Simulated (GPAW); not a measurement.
# Screening of a field by 1T-MnSe2 monolayer

Aim: the dipole that a field along the normal induces in 1T-MnSe2 monolayer.

Calculated with GPAW 26.7.0; GPAW, PAW setups; layer in a repeated cell with vacuum, relaxation of atoms and in-plane cell, in the first sound run; inputs show where later runs differ.

Report form: the programs' logs are mostly left out.

## (1) Set-up

The cell holds 3 atoms: 2 Se and 1 Mn. Cell: a = 3.490 Å, b = 3.490 Å, c = 18.861 Å, α = 90.0°, β = 90.0°, γ = 120.0°. Vacuum lies along c.

## (2) Relaxation

The atoms are relaxed first, since the surface dipole, and with it the work function, follows the positions of the outer layers.

The input, run.py:

```python
import json
import numpy as np
from ase import Atoms
from ase.filters import FrechetCellFilter
from ase.optimize import BFGS
from gpaw import GPAW, PW

slab = Atoms(
    ['Se', 'Mn', 'Se'],
    positions=[
        [1.74500, 1.00748, 8.00000],
        [0.00000, 0.00000, 9.43032],
        [-0.00000, 2.01495, 10.86063]],
    cell=[[3.49, 0.0, 0.0], [-1.745, 3.02243, 0.0], [0.0, 0.0, 18.8606]],
    pbc=[True, True, True],
    magmoms=[0.0, 4.0, 0.0])

slab.calc = GPAW(mode=PW(600), xc='PBE', kpts={'size': (9, 9, 1), 'gamma': True},
                 occupations={'name': 'fermi-dirac', 'width': 0.05}, nbands='160%',
                 convergence={'density': 1e-05}, maxiter=200,
                 symmetry={'tolerance': 1e-3}, txt='slab.txt')
result = {}
# The in-plane cell is free; stress needs a cell that repeats along all three vectors
path = []
opt = BFGS(FrechetCellFilter(slab, mask=[1, 1, 0, 0, 0, 1]), maxstep=0.2)
opt.attach(lambda: path.append((slab.get_potential_energy(), slab.positions.tolist(), slab.get_forces().tolist())))
result['relaxed'] = bool(opt.run(fmax=0.02, steps=45))
result['path'] = path
result['cell'] = slab.cell.tolist()
print('in-plane lattice', slab.cell.cellpar().round(4)[[0, 1, 5]])
energy = slab.get_potential_energy()
fermi = slab.calc.get_fermi_level()
v = slab.calc.get_electrostatic_potential().mean((0, 1)) - fermi
n = slab.calc.get_pseudo_density().mean((0, 1))
L = slab.cell[2, 2]
z = np.arange(len(v)) * L / len(v)
low, high = slab.positions[:, 2].min(), slab.positions[:, 2].max()
below, above = np.interp([low - 5.8, high + 5.8], z, v)
slopes = [np.interp(x, z, np.gradient(v, z)) for x in (low - 5.8, high + 5.8)]
eps = np.array([[slab.calc.get_eigenvalues(k, s) for k in range(len(slab.calc.get_ibz_k_points()))]
                for s in range(slab.calc.get_number_of_spins())]) - fermi
top, bottom = eps[eps < 0].max(), eps[eps > 0].min()
dipole = slab.get_dipole_moment()[2]
print(f'energy {energy:.4f} eV, Fermi level {fermi:.4f} eV, dipole {dipole:.5f} e A')
print(f'potential 5.8 A off the faces, from the Fermi level: lower {below:.4f} eV, upper {above:.4f} eV')
print(f'slope of the potential there: lower {slopes[0]:.5f}, upper {slopes[1]:.5f} eV/A')
print(f'nearest levels on the mesh: {top:.4f} and {bottom:.4f} eV')
print('magnetic moment', round(slab.get_magnetic_moment(), 3))
result.update(energy=energy, fermi=fermi, dipole=dipole, below=below, above=above, slopes=slopes, edges=[top, bottom],
              z=z.tolist(), v=v.tolist(), n=n.tolist(), positions=slab.positions.tolist(),
              forces=slab.get_forces(apply_constraint=False).tolist(), moments=slab.get_magnetic_moments().tolist())
json.dump(result, open('result.json', 'w'))
```

On the command line:

```sh
$ OMP_NUM_THREADS=1 OPENBLAS_NUM_THREADS=1 python run.py
```

Run time: 3.2 min. Hardware: 1 thread of INTEL XEON PLATINUM 8581C at 2.10GHz (Emerald Rapids), shared host; peak memory 0.41 GiB.

Numbers from this step:

```
dipole along the normal                    : 4.44e-4 e·Å
levels nearest the Fermi level on the mesh : -0.01898, 0.09811 eV from the Fermi level
site moments                               : -0.05503, 2.836, -0.05503 μB
sum of the site moments                    : 2.726 μB
```

The electrostatic potential energy of an electron (without an applied field's), less the Fermi level, planar mean by z:

| z (Å) | electrostatic potential energy of an electron (without an applied field's), less the Fermi level, planar mean (eV) |
| --- | --- |
| 0.0 | 5.08 |
| 0.5 | 5.08 |
| 1.0 | 5.08 |
| 1.5 | 5.08 |
| 2.0 | 5.08 |
| 2.5 | 5.08 |
| 3.0 | 5.08 |
| 3.5 | 5.08 |
| 4.0 | 5.08 |
| 4.5 | 5.08 |
| 5.0 | 5.08 |
| 5.5 | 5.05 |
| 6.0 | 4.95 |
| 6.5 | 4.50 |
| 7.0 | 2.50 |
| 7.5 | -5.46 |
| 8.0 | -18.1 |
| 8.5 | -7.61 |
| 9.0 | -6.69 |
| 9.5 | -10.5 |
| 10.0 | -5.52 |
| 10.5 | -10.8 |
| 11.0 | -16.6 |
| 11.5 | -2.20 |
| 12.0 | 3.37 |
| 12.5 | 4.69 |
| 13.0 | 4.99 |
| 13.5 | 5.06 |
| 14.0 | 5.07 |
| 14.5 | 5.08 |
| 15.0 | 5.08 |
| 15.5 | 5.08 |
| 16.0 | 5.08 |
| 16.5 | 5.08 |
| 17.0 | 5.08 |
| 17.5 | 5.08 |
| 18.0 | 5.08 |
| 18.5 | 5.08 |

The pseudo valence density, planar mean oscillates, so the rows of the table below give means over windows of 1 Å about each position, cut where the curve ends. Its maxima inside the range that stand out by 2 % of the span (Å: e/Å³): 7.7: 0.337, 9.4: 1.75, 11.2: 0.337. Its minima: 8.0: 0.209, 10.8: 0.209.

Table of pseudo valence density, planar mean by z; means over each step:

| z (Å) | pseudo valence density, planar mean (e/Å³) |
| --- | --- |
| 4 | 2.8e-5 |
| 5 | 5.0e-4 |
| 6 | 0.00948 |
| 7 | 0.144 |
| 8 | 0.314 |
| 9 | 0.930 |
| 10 | 0.763 |
| 11 | 0.297 |
| 12 | 0.106 |
| 13 | 0.00630 |
| 14 | 3.3e-4 |
| 15 | 1.9e-5 |

Site moment by atom:

| atom | site moment (μB) |
| --- | --- |
| Se1 | -0.06 |
| Mn2 | 2.84 |
| Se3 | -0.06 |

The relaxation lowered the energy of the cell by 7.0e-4 eV (energies extrapolated to zero smearing; the optimiser's log prints free energies). The largest force left on a free atom is 0.0028 eV/Å.

## (3) The slab's potential

With the geometry fixed, the planar mean of the potential gives the vacuum level on each side.

This step: GPAW, PAW setups; slab in vacuum (GPAW 26.7.0).

Edit run.py of step 2 so:

```diff
@@ -3,4 +3,2 @@
 from ase import Atoms
-from ase.filters import FrechetCellFilter
-from ase.optimize import BFGS
 from gpaw import GPAW, PW
@@ -10,22 +8,15 @@
     positions=[
-        [1.74500, 1.00748, 8.00000],
-        [0.00000, 0.00000, 9.43032],
-        [-0.00000, 2.01495, 10.86063]],
-    cell=[[3.49, 0.0, 0.0], [-1.745, 3.02243, 0.0], [0.0, 0.0, 18.8606]],
-    pbc=[True, True, True],
+        [1.74100, 1.00517, 8.00000],
+        [-0.00000, -0.00000, 9.43866],
+        [-0.00000, 2.01033, 10.87732]],
+    cell=[[3.48199, 0.0, 0.0], [-1.741, 3.01549, 0.0], [0.0, 0.0, 18.8773]],
+    pbc=[True, True, False],
     magmoms=[0.0, 4.0, 0.0])
 
-slab.calc = GPAW(mode=PW(600), xc='PBE', kpts={'size': (9, 9, 1), 'gamma': True},
+slab.calc = GPAW(mode=PW(400), xc='PBE', kpts={'size': (9, 9, 1), 'gamma': True},
                  occupations={'name': 'fermi-dirac', 'width': 0.05}, nbands='160%',
                  convergence={'density': 1e-05}, maxiter=200,
+                 poissonsolver={'dipolelayer': 'xy'},
                  symmetry={'tolerance': 1e-3}, txt='slab.txt')
 result = {}
-# The in-plane cell is free; stress needs a cell that repeats along all three vectors
-path = []
-opt = BFGS(FrechetCellFilter(slab, mask=[1, 1, 0, 0, 0, 1]), maxstep=0.2)
-opt.attach(lambda: path.append((slab.get_potential_energy(), slab.positions.tolist(), slab.get_forces().tolist())))
-result['relaxed'] = bool(opt.run(fmax=0.02, steps=45))
-result['path'] = path
-result['cell'] = slab.cell.tolist()
-print('in-plane lattice', slab.cell.cellpar().round(4)[[0, 1, 5]])
 energy = slab.get_potential_energy()
```

It took 40 s on 1 thread; peak memory 0.24 GiB.

Numbers from this step:

```
dipole along the normal                    : 3.18e-4 e·Å
levels nearest the Fermi level on the mesh : -0.01900, 0.09823 eV from the Fermi level
upper work function                        : 5.081 eV
lower work function                        : 5.084 eV
site moments                               : -0.05499, 2.835, -0.05499 μB
sum of the site moments                    : 2.725 μB
```

Table of electrostatic potential energy of an electron (without an applied field's), less the Fermi level, planar mean by z:

| z (Å) | electrostatic potential energy of an electron (without an applied field's), less the Fermi level, planar mean (eV) |
| --- | --- |
| 0.0 | 5.08 |
| 0.5 | 5.08 |
| 1.0 | 5.08 |
| 1.5 | 5.08 |
| 2.0 | 5.08 |
| 2.5 | 5.08 |
| 3.0 | 5.08 |
| 3.5 | 5.08 |
| 4.0 | 5.08 |
| 4.5 | 5.08 |
| 5.0 | 5.08 |
| 5.5 | 5.05 |
| 6.0 | 4.95 |
| 6.5 | 4.52 |
| 7.0 | 2.56 |
| 7.5 | -5.28 |
| 8.0 | -18.1 |
| 8.5 | -7.72 |
| 9.0 | -6.62 |
| 9.5 | -10.5 |
| 10.0 | -5.58 |
| 10.5 | -10.5 |
| 11.0 | -16.7 |
| 11.5 | -2.39 |
| 12.0 | 3.32 |
| 12.5 | 4.68 |
| 13.0 | 4.99 |
| 13.5 | 5.06 |
| 14.0 | 5.08 |
| 14.5 | 5.08 |
| 15.0 | 5.08 |
| 15.5 | 5.08 |
| 16.0 | 5.08 |
| 16.5 | 5.08 |
| 17.0 | 5.08 |
| 17.5 | 5.08 |
| 18.0 | 5.08 |
| 18.5 | 5.08 |

Table of pseudo valence density, planar mean by z:

| z (Å) | pseudo valence density, planar mean (e/Å³) |
| --- | --- |
| 0.00 | 0 |
| 0.63 | 0 |
| 1.26 | 0 |
| 1.89 | 0 |
| 2.52 | 0 |
| 3.15 | 0 |
| 3.78 | 1.1e-5 |
| 4.40 | 5.9e-5 |
| 5.24 | 6.7e-4 |
| 5.87 | 0.00425 |
| 6.50 | 0.0280 |
| 7.13 | 0.164 |
| 7.76 | 0.305 |
| 8.39 | 0.423 |
| 9.02 | 0.772 |
| 9.65 | 1.38 |
| 10.28 | 0.425 |
| 10.91 | 0.198 |
| 11.54 | 0.260 |
| 12.17 | 0.0521 |
| 12.79 | 0.00794 |
| 13.42 | 0.00124 |
| 14.26 | 1.1e-4 |
| 14.89 | 1.7e-5 |
| 15.52 | 4.1e-6 |
| 16.15 | 0 |
| 16.78 | 0 |
| 17.41 | 0 |
| 18.04 | 0 |
| 18.67 | 0 |

The potential is flat to 1.7e-5 eV/Å where it is read, so the vacuum is wide enough.

## (4) Field on

A uniform field along the normal polarises the slab; the atoms stay fixed, so this is the electronic response alone.

Edit run.py of step 3 so:

```diff
@@ -4,2 +4,3 @@
 from gpaw import GPAW, PW
+from gpaw.external import ConstantElectricField
 
@@ -19,2 +20,3 @@
                  poissonsolver={'dipolelayer': 'xy'},
+                 external=ConstantElectricField(-0.2, [0, 0, 1]),
                  symmetry={'tolerance': 1e-3}, txt='slab.txt')
```

It took 2.5 min on 1 thread; peak memory 0.35 GiB.

This step gave:

```yaml
dipole_along_the_normal: -0.06026 e·Å
levels_nearest_the_fermi_level_on_the_mesh: -0.01833, 0.09731 eV from the Fermi level
site_moments: -0.05643, 2.835, -0.05362 μB
potential_below_the_slab_the_applied_field_s_own_ramp_left_out: 4.566 eV from the Fermi level
potential_above_the_slab_the_applied_field_s_own_ramp_left_out: 5.605 eV from the Fermi level
```

The electrostatic potential energy of an electron (without an applied field's), less the Fermi level, planar mean by z:

| z (Å) | electrostatic potential energy of an electron (without an applied field's), less the Fermi level, planar mean (eV) |
| --- | --- |
| 0 | 5.09 |
| 1 | 4.57 |
| 2 | 4.57 |
| 3 | 4.57 |
| 4 | 4.57 |
| 5 | 4.56 |
| 6 | 4.45 |
| 7 | 2.11 |
| 8 | -18.4 |
| 9 | -6.71 |
| 10 | -5.47 |
| 11 | -16.4 |
| 12 | 3.78 |
| 13 | 5.50 |
| 14 | 5.60 |
| 15 | 5.60 |
| 16 | 5.60 |
| 17 | 5.60 |
| 18 | 5.60 |

The dipole is now -0.0603 e Å, against 3.2e-4 in the run without a field.

## (5) In a field

Edit run.py of step 4 so:

```diff
@@ -20,3 +20,3 @@
                  poissonsolver={'dipolelayer': 'xy'},
-                 external=ConstantElectricField(-0.2, [0, 0, 1]),
+                 external=ConstantElectricField(-0.1, [0, 0, 1]),
                  symmetry={'tolerance': 1e-3}, txt='slab.txt')
```

Run time: 2.4 min. Hardware: 1 thread; peak memory 0.35 GiB.

Numbers from this step:

```yaml
dipole_along_the_normal: -0.03012 e·Å
levels_nearest_the_fermi_level_on_the_mesh: -0.01834, 0.09732 eV from the Fermi level
site_moments: -0.05572, 2.835, -0.05432 μB
potential_below_the_slab_the_applied_field_s_own_ramp_left_out: 4.824 eV from the Fermi level
potential_above_the_slab_the_applied_field_s_own_ramp_left_out: 5.343 eV from the Fermi level
```

Table of electrostatic potential energy of an electron (without an applied field's), less the Fermi level, planar mean by z:

| z (Å) | electrostatic potential energy of an electron (without an applied field's), less the Fermi level, planar mean (eV) |
| --- | --- |
| 0.0 | 5.08 |
| 0.5 | 4.82 |
| 1.0 | 4.82 |
| 1.5 | 4.82 |
| 2.0 | 4.82 |
| 2.5 | 4.82 |
| 3.0 | 4.82 |
| 3.5 | 4.82 |
| 4.0 | 4.82 |
| 4.5 | 4.82 |
| 5.0 | 4.82 |
| 5.5 | 4.79 |
| 6.0 | 4.70 |
| 6.5 | 4.27 |
| 7.0 | 2.33 |
| 7.5 | -5.47 |
| 8.0 | -18.2 |
| 8.5 | -7.82 |
| 9.0 | -6.67 |
| 9.5 | -10.5 |
| 10.0 | -5.53 |
| 10.5 | -10.4 |
| 11.0 | -16.5 |
| 11.5 | -2.19 |
| 12.0 | 3.55 |
| 12.5 | 4.93 |
| 13.0 | 5.25 |
| 13.5 | 5.32 |
| 14.0 | 5.34 |
| 14.5 | 5.34 |
| 15.0 | 5.34 |
| 15.5 | 5.34 |
| 16.0 | 5.34 |
| 16.5 | 5.34 |
| 17.0 | 5.34 |
| 17.5 | 5.34 |
| 18.0 | 5.34 |
| 18.5 | 5.32 |

The dipole is now -0.0301 e Å, against 3.2e-4 in the run without a field.

## (6) In a field

Edit run.py of step 5 so:

```diff
@@ -20,3 +20,3 @@
                  poissonsolver={'dipolelayer': 'xy'},
-                 external=ConstantElectricField(-0.1, [0, 0, 1]),
+                 external=ConstantElectricField(-0.05, [0, 0, 1]),
                  symmetry={'tolerance': 1e-3}, txt='slab.txt')
```

Elapsed: 2.5 min, on 1 thread; peak memory 0.35 GiB.

## (7) In a field

Edit run.py of step 6 so:

```diff
@@ -20,3 +20,3 @@
                  poissonsolver={'dipolelayer': 'xy'},
-                 external=ConstantElectricField(-0.05, [0, 0, 1]),
+                 external=ConstantElectricField(0.05, [0, 0, 1]),
                  symmetry={'tolerance': 1e-3}, txt='slab.txt')
```

Wall time 2.5 min (1 thread); peak memory 0.35 GiB.

## (8) Field on

Edit run.py of step 7 so:

```diff
@@ -20,3 +20,3 @@
                  poissonsolver={'dipolelayer': 'xy'},
-                 external=ConstantElectricField(0.05, [0, 0, 1]),
+                 external=ConstantElectricField(0.1, [0, 0, 1]),
                  symmetry={'tolerance': 1e-3}, txt='slab.txt')
```

Run time: 2.4 min. Hardware: 1 thread; peak memory 0.35 GiB.

The dipole is now 0.0301 e Å, against 3.2e-4 in the run without a field.

## (9) Field on

Edit run.py of step 8 so:

```diff
@@ -20,3 +20,3 @@
                  poissonsolver={'dipolelayer': 'xy'},
-                 external=ConstantElectricField(0.1, [0, 0, 1]),
+                 external=ConstantElectricField(0.2, [0, 0, 1]),
                  symmetry={'tolerance': 1e-3}, txt='slab.txt')
```

The job ended after 2.5 min (1 thread; peak memory 0.35 GiB).

Electrostatic potential energy of an electron (without an applied field's), less the Fermi level, planar mean against z:

z (Å), electrostatic potential energy of an electron (without an applied field's), less the Fermi level, planar mean (eV) and a bar from the least value:
```
      0.0        5.1 #############################
      0.5        5.6 ##############################
      1.0        5.6 ##############################
      1.5        5.6 ##############################
      2.0        5.6 ##############################
      2.5        5.6 ##############################
      3.0        5.6 ##############################
      3.5        5.6 ##############################
      4.0        5.6 ##############################
      4.5        5.6 ##############################
      5.0        5.6 ##############################
      5.5        5.6 ##############################
      6.0        5.5 ##############################
      6.5        5.0 #############################
      7.0        3.0 ###########################
      7.5       -4.9 #################
      8.0      -17.8 
      8.5       -7.5 #############
      9.0       -6.5 ##############
      9.5      -10.5 #########
     10.0       -5.7 ################
     10.5      -10.7 #########
     11.0      -17.0 #
     11.5       -2.8 ###################
     12.0        2.9 ##########################
     12.5        4.2 ############################
     13.0        4.5 #############################
     13.5        4.5 #############################
     14.0        4.6 #############################
     14.5        4.6 #############################
     15.0        4.6 #############################
     15.5        4.6 #############################
     16.0        4.6 #############################
     16.5        4.6 #############################
     17.0        4.6 #############################
     17.5        4.6 #############################
     18.0        4.6 #############################
     18.5        4.6 #############################
```

The dipole is now 0.0603 e Å, against 3.2e-4 in the run without a field.

## (10) In a field

Edit run.py of step 9 so:

```diff
@@ -20,3 +20,3 @@
                  poissonsolver={'dipolelayer': 'xy'},
-                 external=ConstantElectricField(0.2, [0, 0, 1]),
+                 external=ConstantElectricField(0.3, [0, 0, 1]),
                  symmetry={'tolerance': 1e-3}, txt='slab.txt')
```

The job ended after 2.5 min (1 thread; peak memory 0.35 GiB).

The electrostatic potential energy of an electron (without an applied field's), less the Fermi level, planar mean by z:

z (Å), electrostatic potential energy of an electron (without an applied field's), less the Fermi level, planar mean (eV) and a bar from the least value:
```
      0.0        5.1 #############################
      0.5        5.9 ##############################
      1.0        5.9 ##############################
      1.5        5.9 ##############################
      2.0        5.9 ##############################
      2.5        5.9 ##############################
      3.0        5.9 ##############################
      3.5        5.9 ##############################
      4.0        5.9 ##############################
      4.5        5.9 ##############################
      5.0        5.9 ##############################
      5.5        5.8 ##############################
      6.0        5.7 ##############################
      6.5        5.2 #############################
      7.0        3.2 ###########################
      7.5       -4.7 ################
      8.0      -17.7 
      8.5       -7.4 #############
      9.0       -6.5 ##############
      9.5      -10.5 #########
     10.0       -5.7 ###############
     10.5      -10.9 #########
     11.0      -17.1 #
     11.5       -3.0 ###################
     12.0        2.6 ##########################
     12.5        3.9 ############################
     13.0        4.2 ############################
     13.5        4.3 ############################
     14.0        4.3 ############################
     14.5        4.3 ############################
     15.0        4.3 ############################
     15.5        4.3 ############################
     16.0        4.3 ############################
     16.5        4.3 ############################
     17.0        4.3 ############################
     17.5        4.3 ############################
     18.0        4.3 ############################
     18.5        4.4 ############################
```

The dipole is now 0.0904 e Å, against 3.2e-4 in the run without a field.

## (11) The series

The members are put on one axis.

This step: induced dipole against applied field (GPAW 26.7.0).

The dipole along the normal by field:

| field (V/Å) | dipole along the normal (e·Å) |
| --- | --- |
| -0.200 | -0.0603 |
| -0.100 | -0.0301 |
| -0.050 | -0.0151 |
| 0.000 | 3.2e-4 |
| 0.050 | 0.0151 |
| 0.100 | 0.0301 |
| 0.200 | 0.0603 |
| 0.300 | 0.0904 |

## (12) Outcome

```json
{
  "work function, both faces": "5.08 eV",
  "dipole along the normal": "3.2e-4 e Å, near the numerical noise",
  "induced dipole per field": "0.301 e Å per V/Å",
  "out-of-plane polarisability per area, α/(ε0 A)": "5.19 Å"
}
```

The field induces 0.301 e Å per V/Å, a polarisable thickness α/(ε0 A) of 5.19 Å beside 2.88 Å between the outermost nuclei. A perfect conductor would give the distance between its two image planes; a dielectric of thickness t gives t(1 - 1/ε). The induced dipole is linear in the field over this range. The small printed dipole stands for a step of -5.5 meV from the lower to the upper face, and the probes find -3.3 meV; values this small are near the numerical noise of both. One magnetic start was tried; another order may lie lower. The layer's cell and atoms come from the relaxation; spin-orbit coupling and temperature are left out.

[Logs are printed without paths, hosts, clocks, repeated set-up lines and the standing remarks that a program may print on its own settings, such as how far it seeks lower states.]

[Hosts, paths, dates, database ids (printed as entryN), source tags and the programs' standing remarks are cut or masked in the printed files.]
